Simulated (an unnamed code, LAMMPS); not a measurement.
# Structural relaxation of amorphous 62SiO2-38TiO2 (mol %) (96 atoms), part 2 of 4

How does amorphous 62SiO2-38TiO2 (mol %) (96 atoms) relax, and what do bonds, charges and levels look like afterwards?

unnamed code; Kohn-Sham DFT, PBE, PAW (set soft_2), plane waves.

The cell: 20 Si, 12 Ti and 64 O. The quench rate of 50 K/ps is orders of magnitude faster than experiment. The starting topology of bonds comes from the classical model. Only the Γ point is sampled in the main run, in a cell whose shortest periodic width is 11 Å.

So far. Step 3 (Single point at the start): Neighbours are counted within 2.12 Å (O-Si), 2.64 Å (O-Ti).

## (4) Cell and atoms relaxed

The cell is relaxed with the atoms, since the starting lattice needn't suit this functional.

The input, input.yaml:

```yaml
crystal:
  lattice:
    - [11.0666, 0.0, 0.0]
    - [0.0, 11.0666, 0.0]
    - [0.0, 0.0, 11.0666]
  atoms:
    [... the 96 atom lines of step 3 ...]
kpoints:
  mp_grid: { grid: [1, 1, 1] }
hamiltonian:
  xc: pbe
scf:
  occupations: { method: fermi_dirac, width: 0.025 }
output:
  forces: true
relax:
  f_tol: 0.04
  max_steps: 250
  cell: {}
```

The run is started by

```console
> dft run input.yaml --threads 4 --pin off --max-ram 8192MiB --backend cpu --events-out ev --progress --plain --runs-dir out
```

Numbers of over 12 decimals in the logs are rounded to 6 here.

The log of the run:

```text
[...]
Crystal: 96 atoms, lattice volume = 1355.322 Å³
Basis set: ecut = 420 eV, 26529 PW (Γ), exchange–correlation on 150×150×150 points (8 copies of the dense FFT grid, shifted against one another)
Bands: 400, of which v1, the nominal top of the filled ones, is band 304 counted from 1 (303 counted from 0)
Symmetry: 1 space group operations
[...]
k-points: 1
[...]
SCF iter   1: F=—  HF=-79129.240394 eV  |F-HF|=—  |Δ(HF+E_count)|=         —  Δρ=3.45e-3  dr2=2.09e-1  ethr=1.77e-3  ⟨swp⟩=6.0  Hψ=1601  notcnv=0  defer=52
[...]
SCF iter  11: F=-79129.226878 eV  HF=-79129.226878 eV  |F-HF|=5.69e-8  |Δ(HF+E_count)|=   1.63e-7  Δρ=2.67e-6  dr2=9.82e-8  ethr=1.64e-11  ⟨swp⟩=2.0  Hψ=1281  notcnv=0
SCF 1 converged in 11 iterations: F = -79129.226878 eV  dr2 = 9.82e-8
[...]
relax step   1: F+E_penalty+E_count = -79129.22687814 eV  Δ(F+E_penalty+E_count) = +0.000e0 eV  max|allowed force component| = 2.086e0 eV/Å  Δτ_max = 0.0000 Å  P = +4.881 GPa  Ω = 1355.322 Å³  (11 SCF iters, dr2 threshold 1.00e-7 eV, accepted)
[... from here on, the SCF cycles and remarks between the steps are left out ...]
relax step   2: F+E_penalty+E_count = -79131.60075337 eV  Δ(F+E_penalty+E_count) = -2.374e0 eV  max|allowed force component| = 1.686e0 eV/Å  Δτ_max = 0.1814 Å  P = +1.995 GPa  Ω = 1369.854 Å³  energy of the carried Pulay correction = -4.846e-2 eV  (9 SCF iters, dr2 threshold 9.60e-6 eV, accepted)
relax step   3: F+E_penalty+E_count = -79133.22665743 eV  Δ(F+E_penalty+E_count) = -1.626e0 eV  max|allowed force component| = 1.003e0 eV/Å  Δτ_max = 0.1773 Å  P = -0.669 GPa  Ω = 1371.626 Å³  energy of the carried Pulay correction = -5.433e-2 eV  (10 SCF iters, dr2 threshold 9.60e-6 eV, accepted)
relax step   4: F+E_penalty+E_count = -79134.08291953 eV  Δ(F+E_penalty+E_count) = -8.563e-1 eV  max|allowed force component| = 8.191e-1 eV/Å  Δτ_max = 0.2000 Å  P = -0.338 GPa  Ω = 1355.416 Å³  energy of the carried Pulay correction = -3.120e-4 eV  (9 SCF iters, dr2 threshold 9.60e-6 eV, accepted)
relax step   5: F+E_penalty+E_count = -79134.20468952 eV  Δ(F+E_penalty+E_count) = -1.218e-1 eV  max|allowed force component| = 2.609e0 eV/Å  Δτ_max = 0.1208 Å  P = -0.009 GPa  Ω = 1344.905 Å³  energy of the carried Pulay correction = +3.506e-2 eV  (9 SCF iters, dr2 threshold 9.60e-6 eV, accepted)
relax step   6: F+E_penalty+E_count = -79134.67306978 eV  Δ(F+E_penalty+E_count) = -4.684e-1 eV  max|allowed force component| = 2.849e-1 eV/Å  Δτ_max = 0.2000 Å  P = -0.235 GPa  Ω = 1343.422 Å³  energy of the carried Pulay correction = +4.007e-2 eV  (9 SCF iters, dr2 threshold 9.60e-6 eV, accepted)
relax step   7: F+E_penalty+E_count = -79134.79423494 eV  Δ(F+E_penalty+E_count) = -1.212e-1 eV  max|allowed force component| = 5.058e-1 eV/Å  Δτ_max = 0.2000 Å  P = -0.115 GPa  Ω = 1342.488 Å³  energy of the carried Pulay correction = +4.323e-2 eV  (9 SCF iters, dr2 threshold 5.07e-6 eV, accepted)
relax step   8: F+E_penalty+E_count = -79134.95486782 eV  Δ(F+E_penalty+E_count) = -1.606e-1 eV  max|allowed force component| = 6.561e-1 eV/Å  Δτ_max = 0.1951 Å  P = +0.011 GPa  Ω = 1338.158 Å³  energy of the carried Pulay correction = +5.791e-2 eV  (9 SCF iters, dr2 threshold 9.60e-6 eV, accepted)
relax step   9: F+E_penalty+E_count = -79134.96929071 eV  Δ(F+E_penalty+E_count) = -1.442e-2 eV  max|allowed force component| = 1.014e0 eV/Å  Δτ_max = 0.1978 Å  P = +0.088 GPa  Ω = 1336.262 Å³  energy of the carried Pulay correction = +6.435e-2 eV  (9 SCF iters, dr2 threshold 9.60e-6 eV, accepted)
relax step  10: F+E_penalty+E_count = -79135.07787769 eV  Δ(F+E_penalty+E_count) = -1.086e-1 eV  max|allowed force component| = 4.922e-1 eV/Å  Δτ_max = 0.2000 Å  P = +0.161 GPa  Ω = 1335.970 Å³  energy of the carried Pulay correction = +6.535e-2 eV  (9 SCF iters, dr2 threshold 9.60e-6 eV, accepted)
relax step  11: F+E_penalty+E_count = -79135.23169470 eV  Δ(F+E_penalty+E_count) = -1.538e-1 eV  max|allowed force component| = 6.660e-1 eV/Å  Δτ_max = 0.2000 Å  P = +0.019 GPa  Ω = 1333.870 Å³  energy of the carried Pulay correction = +7.250e-2 eV  (9 SCF iters, dr2 threshold 9.60e-6 eV, accepted)
relax step  12: F+E_penalty+E_count = -79135.34974460 eV  Δ(F+E_penalty+E_count) = -1.180e-1 eV  max|allowed force component| = 4.181e-1 eV/Å  Δτ_max = 0.2000 Å  P = -0.073 GPa  Ω = 1334.780 Å³  energy of the carried Pulay correction = +6.940e-2 eV  (9 SCF iters, dr2 threshold 9.60e-6 eV, accepted)
relax step  13: F+E_penalty+E_count = -79135.37259578 eV  Δ(F+E_penalty+E_count) = -2.285e-2 eV  max|allowed force component| = 3.931e-1 eV/Å  Δτ_max = 0.1902 Å  P = +0.107 GPa  Ω = 1338.026 Å³  energy of the carried Pulay correction = +5.836e-2 eV  (9 SCF iters, dr2 threshold 9.60e-6 eV, accepted)
relax step  14: F+E_penalty+E_count = -79135.41436035 eV  Δ(F+E_penalty+E_count) = -4.176e-2 eV  max|allowed force component| = 4.809e-1 eV/Å  Δτ_max = 0.0813 Å  P = +0.038 GPa  Ω = 1338.260 Å³  energy of the carried Pulay correction = +5.757e-2 eV  (8 SCF iters, dr2 threshold 9.60e-6 eV, accepted)
relax step  15: F+E_penalty+E_count = -79135.40325916 eV  Δ(F+E_penalty+E_count) = +1.110e-2 eV  max|allowed force component| = 2.124e-1 eV/Å  Δτ_max = 0.2000 Å  P = -0.023 GPa  Ω = 1347.697 Å³  energy of the carried Pulay correction = +2.564e-2 eV  (9 SCF iters, dr2 threshold 9.60e-6 eV, accepted)
relax step  16: F+E_penalty+E_count = -79135.43451382 eV  Δ(F+E_penalty+E_count) = -3.125e-2 eV  max|allowed force component| = 1.394e-1 eV/Å  Δτ_max = 0.0723 Å  P = +0.024 GPa  Ω = 1344.410 Å³  energy of the carried Pulay correction = +3.673e-2 eV  (9 SCF iters, dr2 threshold 2.82e-6 eV, accepted)
relax step  17: F+E_penalty+E_count = -79135.45059592 eV  Δ(F+E_penalty+E_count) = -1.608e-2 eV  max|allowed force component| = 9.384e-2 eV/Å  Δτ_max = 0.0850 Å  P = +0.005 GPa  Ω = 1345.417 Å³  energy of the carried Pulay correction = +3.333e-2 eV  (9 SCF iters, dr2 threshold 1.21e-6 eV, accepted)
relax step  18: F+E_penalty+E_count = -79135.43113877 eV  Δ(F+E_penalty+E_count) = +1.946e-2 eV  max|allowed force component| = 3.500e-1 eV/Å  Δτ_max = 0.1308 Å  P = -0.225 GPa  Ω = 1349.351 Å³  energy of the carried Pulay correction = +2.006e-2 eV  (10 SCF iters, dr2 threshold 5.50e-7 eV, rejected (line search))
relax step  19: F+E_penalty+E_count = -79135.45845556 eV  Δ(F+E_penalty+E_count) = -7.860e-3 eV  max|allowed force component| = 1.065e-1 eV/Å  Δτ_max = 0.0654 Å  P = +0.035 GPa  Ω = 1344.976 Å³  energy of the carried Pulay correction = +3.482e-2 eV  (15 SCF iters, accepted)
relax step  20: F+E_penalty+E_count = -79135.45944147 eV  Δ(F+E_penalty+E_count) = -9.859e-4 eV  max|allowed force component| = 7.563e-2 eV/Å  Δτ_max = 0.0519 Å  P = -0.037 GPa  Ω = 1346.351 Å³  energy of the carried Pulay correction = +3.018e-2 eV  (9 SCF iters, dr2 threshold 7.09e-7 eV, accepted)
relax step  21: F+E_penalty+E_count = -79135.46009198 eV  Δ(F+E_penalty+E_count) = -6.505e-4 eV  max|allowed force component| = 3.514e-2 eV/Å  Δτ_max = 0.0222 Å  P = -0.016 GPa  Ω = 1346.600 Å³  energy of the carried Pulay correction = +2.934e-2 eV  (8 SCF iters, dr2 threshold 3.57e-7 eV, accepted)
relax step  22: F+E_penalty+E_count = -79135.50813413 eV  Δ(F+E_penalty+E_count) = -4.804e-2 eV  max|allowed force component| = 3.503e-2 eV/Å  Δτ_max = 0.0000 Å  P = +0.037 GPa  Ω = 1346.600 Å³  stress off target by 2.99e-1 GPa  SCF on the basis re-selected at this cell (its energy is not comparable with the rows above)  (9 SCF iters)
relax step  23: F+E_penalty+E_count = -79135.51135845 eV  Δ(F+E_penalty+E_count) = -3.224e-3 eV  max|allowed force component| = 5.231e-2 eV/Å  Δτ_max = 0.0269 Å  P = -0.031 GPa  Ω = 1348.003 Å³  energy of the carried Pulay correction = -4.758e-3 eV  (9 SCF iters, dr2 threshold 2.23e-7 eV, accepted)
relax step  24: F+E_penalty+E_count = -79135.51428114 eV  Δ(F+E_penalty+E_count) = -2.923e-3 eV  max|allowed force component| = 4.216e-2 eV/Å  Δτ_max = 0.0170 Å  P = -0.002 GPa  Ω = 1347.640 Å³  energy of the carried Pulay correction = -3.530e-3 eV  (9 SCF iters, dr2 threshold 1.71e-7 eV, accepted)
relax step  25: F+E_penalty+E_count = -79135.51490422 eV  Δ(F+E_penalty+E_count) = -6.231e-4 eV  max|allowed force component| = 3.054e-2 eV/Å  Δτ_max = 0.0134 Å  P = +0.000 GPa  Ω = 1347.690 Å³  energy of the carried Pulay correction = -3.708e-3 eV  (8 SCF iters, dr2 threshold 1.11e-7 eV, accepted)
relax step  26: F+E_penalty+E_count = -79135.51458814 eV  Δ(F+E_penalty+E_count) = +3.161e-4 eV  max|allowed force component| = 3.058e-2 eV/Å  Δτ_max = 0.0000 Å  P = +0.006 GPa  Ω = 1347.690 Å³  stress off target by 4.44e-2 GPa  SCF on the basis re-selected at this cell (its energy is not comparable with the rows above)  (7 SCF iters)
basis re-selected at this cell: Δ(F+E_penalty+E_count) = +3.161e-4 eV, ΔP = +0.006 GPa vs the last step (what re-selecting the basis moved, of the pressure what is left beyond the Pulay correction that the steps carried, after the strain that the cell walked since its last selection, [...]
SCF converged after 7 iterations
Free energy (F): -79135.514588 eV
[...]
Internal energy: -79135.514588 eV  (E = F + TS)
E sigma→0 (E₀):  -79135.514588 eV
Fermi energy:    4.636859 eV
[...]
--- Forces (eV/Å), atoms counted from 1 ---
  atom   1  Si     0.00397961    -0.00316417    -0.00488276
  atom   2  Si    -0.01171826    -0.00090935    -0.01889081
  atom   3  Si     0.00367198    -0.00453051    -0.00270373
  atom   4  Si    -0.00816540     0.00068714    -0.00407103
  atom   5  Si    -0.00874316     0.00860225    -0.00034216
  atom   6  Si     0.00318754    -0.00956604     0.00574982
  atom   7  Si     0.00058869     0.00627747    -0.00406877
  atom   8  Si     0.00212232    -0.00283300    -0.00449183
  atom   9  Si    -0.00532217     0.00440958    -0.00124478
  atom  10  Si     0.00656911    -0.00648796    -0.01484342
  atom  11  Si     0.01213771    -0.01982877    -0.01222299
  atom  12  Si     0.00225190     0.01219416    -0.01402466
  atom  13  Si     0.00389102     0.00525453    -0.00716348
  atom  14  Si    -0.00192142    -0.00098876     0.00364056
[...]
atom  95  O      0.00319986     0.00955029     0.00424357
  atom  96  O      0.00151653    -0.00398570    -0.00611971
  max |Σ_I F_I| component: 1.07e-5 eV/Å
--- Stress (GPa, compression-positive) ---
        0.043227       0.007552      -0.005617
        0.007550      -0.019652       0.017929
       -0.005618       0.017929      -0.006502
  P = ⅓ Tr σ = 0.0057 GPa (0.057 kbar)
--- Relaxed structure (24 steps of the walk, 23 accepted, 2 SCFs on fresh bases) ---
  F+E_penalty+E_count = -79135.51458814 eV   max|allowed force component| = 3.058e-2 eV/Å   (the final SCF, on the basis selected at the relaxed cell)
  cell:  # Å, volume = 1347.6897 Å³
    - [11.448980, 0.123532, -0.054893]
    - [0.123532, 10.788893, 0.242448]
    - [-0.054893, 0.242448, 10.917626]
  atoms:
    - { symbol: Si, position: [0.561567, 0.943402, 0.180619] }
    - { symbol: Si, position: [0.367787, 0.347326, 0.821898] }
    - { symbol: Si, position: [0.796893, 0.559572, 0.698372] }
    - { symbol: Si, position: [0.817019, 0.240478, 0.334994] }
[...]
- { symbol: O, position: [0.279019, 0.419768, 0.916624] }
```

The job ended after 8 min (4 threads of Arm Neoverse V1, shared host; peak memory 1.8 GiB).

Relaxation path (22 of 26):

```
step  energy less that of the first step (eV)  largest force component (eV/Å)  pressure (GPa)  volume (Å³)
   1                                   0.0000                          2.0861            4.88      1355.32
   2                                  -2.3739                          1.6860            2.00      1369.85
   3                                  -3.9998                          1.0026           -0.67      1371.63
   5                                  -4.9778                          2.6086           -0.01      1344.90
   6                                  -5.4462                          0.2849           -0.23      1343.42
   7                                  -5.5674                          0.5058           -0.12      1342.49
   8                                  -5.7280                          0.6561            0.01      1338.16
   9                                  -5.7424                          1.0139            0.09      1336.26
  11                                  -6.0048                          0.6660            0.02      1333.87
  12                                  -6.1229                          0.4181           -0.07      1334.78
  13                                  -6.1457                          0.3931            0.11      1338.03
  14                                  -6.1875                          0.4809            0.04      1338.26
  15                                  -6.1764                          0.2124           -0.02      1347.70
  16                                  -6.2076                          0.1394            0.02      1344.41
  18                                  -6.2043                          0.3500           -0.23      1349.35
  19                                  -6.2316                          0.1065            0.03      1344.98
  20                                  -6.2326                          0.0756           -0.04      1346.35
  21                                  -6.2332                          0.0351           -0.02      1346.60
 22*                                  -6.2813                          0.0350            0.04      1346.60
  24                                  -6.2874                          0.0422            0.00      1347.64
  25                                  -6.2880                          0.0305            0.00      1347.69
 26*                                  -6.2877                          0.0306            0.01      1347.69
```

Relaxation steps marked * repeat the geometry before them on a plane-wave basis chosen anew for their cell, so energy and pressure can jump there. Other such steps can lie between the rows shown. Relaxation step 18 was tried and not accepted.

```
     cell as run  before   after  change
           a (Å)  11.067  11.450  +3.5 %
           b (Å)  11.067  10.792  -2.5 %
           c (Å)  11.067  10.920  -1.3 %
           α (°)   90.00   87.44  -2.8 %
           β (°)   90.00   90.55  +0.6 %
           γ (°)   90.00   88.73  -1.4 %
volume (Å³/atom)   14.12   14.04  -0.6 %
```

The atoms that moved most (Å, as changes of fractional coordinates times the final cell):

```
atom      dx      dy      dz  length
 O53   0.987  -0.794  -0.030   1.267
 O56   0.520  -0.966  -0.431   1.179
 O50   0.948  -0.309   0.354   1.059
Ti26   0.208  -0.759  -0.098   0.794
 O78  -0.326   0.653  -0.063   0.732
Ti23  -0.384  -0.589  -0.166   0.723
 O69  -0.544   0.363  -0.240   0.697
Ti27   0.533   0.335  -0.025   0.630
```

The relaxation changed the energy by -65.5 meV/atom, and atoms moved by 0.38 Å r.m.s., 1.3 Å at most.

## (5) Distances and neighbours after relaxation

Bonds before and after, by the cutoffs listed below:

```
pair  bonds before  bonds after  mean before (Å)  mean after (Å)  spread before (Å)  spread after (Å)
O-Si            79           80            1.621           1.641              0.046             0.035
O-Ti            51           53            1.837           1.883              0.085             0.123
```

Density 2.66 g/cm³, 14.04 Å³ an atom.

Pair distribution functions g(r), in bins of 0.2 Å:

```
r (Å)  total   O-O   O-Si  O-Ti  Si-Si  Si-Ti  Ti-Ti
 1.50   0.23  0.00   0.84  0.00   0.00   0.00   0.00
 1.70   3.61  0.00  11.66  2.24   0.00   0.00   0.00
 1.90   1.21  0.00   0.00  7.26   0.00   0.00   0.00
 2.10   0.11  0.00   0.00  0.65   0.00   0.00   0.00
 2.30   0.07  0.00   0.00  0.41   0.00   0.00   0.00
 2.50   0.36  0.80   0.00  0.00   0.00   0.00   0.00
 2.70   1.95  4.33   0.00  0.09   0.00   0.00   0.00
 2.90   0.89  1.56   0.10  0.08   2.83   0.27   0.84
 3.10   0.86  1.07   0.35  0.28   4.14   1.18   0.00
 3.30   0.83  0.73   0.61  0.50   0.50   3.69   2.69
 3.50   0.89  0.71   1.41  0.40   0.00   1.68   1.79
 3.70   0.87  0.61   1.22  1.27   0.00   0.32   2.21
 3.90   1.12  0.85   1.61  1.47   0.71   0.44   0.00
 4.10   1.12  0.61   1.84  1.62   0.79   0.53   0.43
 4.30   1.16  0.69   1.58  1.69   1.60   1.21   0.00
 4.50   1.11  0.84   1.02  1.63   0.80   2.19   2.19
 4.70   0.99  1.00   0.89  1.17   1.08   1.11   0.33
 4.90   1.03  1.26   0.75  0.81   1.01   1.39   0.64
 5.10   1.05  1.56   0.64  0.51   1.13   0.70   0.56
 5.30   1.09  1.42   0.60  0.90   1.03   1.35   1.87
```

Bonds by pair of elements; cutoffs follow the first minimum of g(r), held within bounds set by covalent radii, and pairs that aren't listed don't count as bonded:

```
pair A-B  cutoff (Å)  bonds  mean length (Å)  spread (Å)  shortest (Å)  B about A  A about B
    O-Si        2.12     80             1.64       0.035          1.58       1.25          4
    O-Ti        2.64     53             1.88       0.123          1.73      0.828       4.42
```

How many atoms have how many bonded neighbours:

```
element  mean   2  3   4  5  6
      O  2.08  59  5   0  0  0
     Si     4   0  0  20  0  0
     Ti  4.42   0  0   8  3  1
```

Bond angles, per cent of each kind in bins of 5°:

```
angle (°)  O-Si-O  O-Ti-O  Si-O-Ti  Si-O-Si  Ti-O-Ti
    65–70     0.0     1.1      0.0      0.0      0.0
    70–75     0.0     2.1      0.0      0.0      0.0
    75–80     0.0     1.1      0.0      0.0      0.0
    80–85     0.0     1.1      0.0      0.0      0.0
    85–90     0.0     9.7      0.0      0.0      0.0
    90–95     0.8    10.8      2.9      0.0      7.7
   95–100     0.8     7.5      2.9      0.0      0.0
  100–105    16.7    12.9      0.0      0.0     15.4
  105–110    33.3    17.2      0.0      0.0      7.7
  110–115    35.8    15.1      0.0      3.9      7.7
  115–120    10.0     8.6      2.9      3.9      0.0
  120–125     1.7     2.1      8.6     15.4      7.7
  125–130     0.8     1.1      2.9      7.7      0.0
  130–135     0.0     0.0     11.4     15.4      7.7
  135–140     0.0     1.1     11.4      3.9      7.7
  140–145     0.0     2.1     11.4     19.2      7.7
  145–150     0.0     2.1     14.3     11.5      0.0
  150–155     0.0     0.0      8.6     11.5     15.4
  155–160     0.0     0.0     11.4      0.0     15.4
  160–165     0.0     0.0      0.0      0.0      0.0
  165–170     0.0     1.1      5.7      0.0      0.0
  170–175     0.0     2.1      2.9      7.7      0.0
  175–180     0.0     1.1      2.9      0.0      0.0
```

Bond angles (no mean is given where the spread exceeds 20°):

```
  angle  count  mean (°)  spread (°)
 O-Si-O    120       109         5.1
 O-Ti-O     93         -           -
Si-O-Ti     35       142        18.6
Si-O-Si     26       138        14.4
Ti-O-Ti     13         -           -
```

Oxygen atoms by the number of network formers (Si, P, Ge, B, Al, As, Ga) bound to them:

```
network formers bound to O  O atoms  per cent
                         0        9      14.1
                         1       31      48.4
                         2       23      35.9
                         3        1       1.6
```

Network units: each former by its oxygen neighbours and how many of them bridge to another former:

```
former  O neighbours  bridging O  atoms
    Si             4           0      1
    Si             4           1      4
    Si             4           2      3
    Si             4           3      9
    Si             4           4      3
```

Bond length by coordination (bonds to H left out):

```
element  coordination  atoms  mean bond length (Å)
      O             2     59                  1.71
      O             3      5                  1.92
     Ti             4      8                  1.83
     Ti             5      3                  1.95
     Ti             6      1                  1.98
```

Rings of the network by King's shortest-path rule, up to 12 atoms, one path for each pair of neighbours; H, halogens, alkali and alkaline-earth atoms are left out, and the last column divides by all other atoms, bonded or not:

```
ring size (atoms)  rings  per network atom
                4      3             0.031
                6      3             0.031
                8     11             0.115
               10     20             0.208
               12     30             0.312
```

First main peaks of g(r), for some of the pairs, lie near 2.7 Å (O-O), 1.6 Å (O-Si), 1.8 Å (O-Ti), 3.1 Å (Si-Si) and 3.3 Å (Si-Ti). By these cutoffs 92 % of O atoms have 2, all Si atoms have 4 and 67 % of Ti atoms have 4 bonded neighbours. The O-Si-O angle averages 109° with a spread of 5°. Counting bonds to Si alone, not to Ti, 36 % of the oxygens join two of these atoms and 48 % one; 2 % join three; 14 % join none. The commonest Si unit has 4 oxygens, 3 of them shared with other formers (9 of 20 atoms). Rings of 12 atoms are the most common (45 % of those counted); sizes run from 4 to 12, where the search stops.

[end of part 2 of 4]

[Logs are printed without paths, hosts, clocks, repeated set-up lines and the standing remarks that a program may print on its own settings, such as how far it seeks lower states.]

[Hosts, paths, dates, database ids (printed as entryN), source tags and the programs' standing remarks are cut or masked in the printed files.]
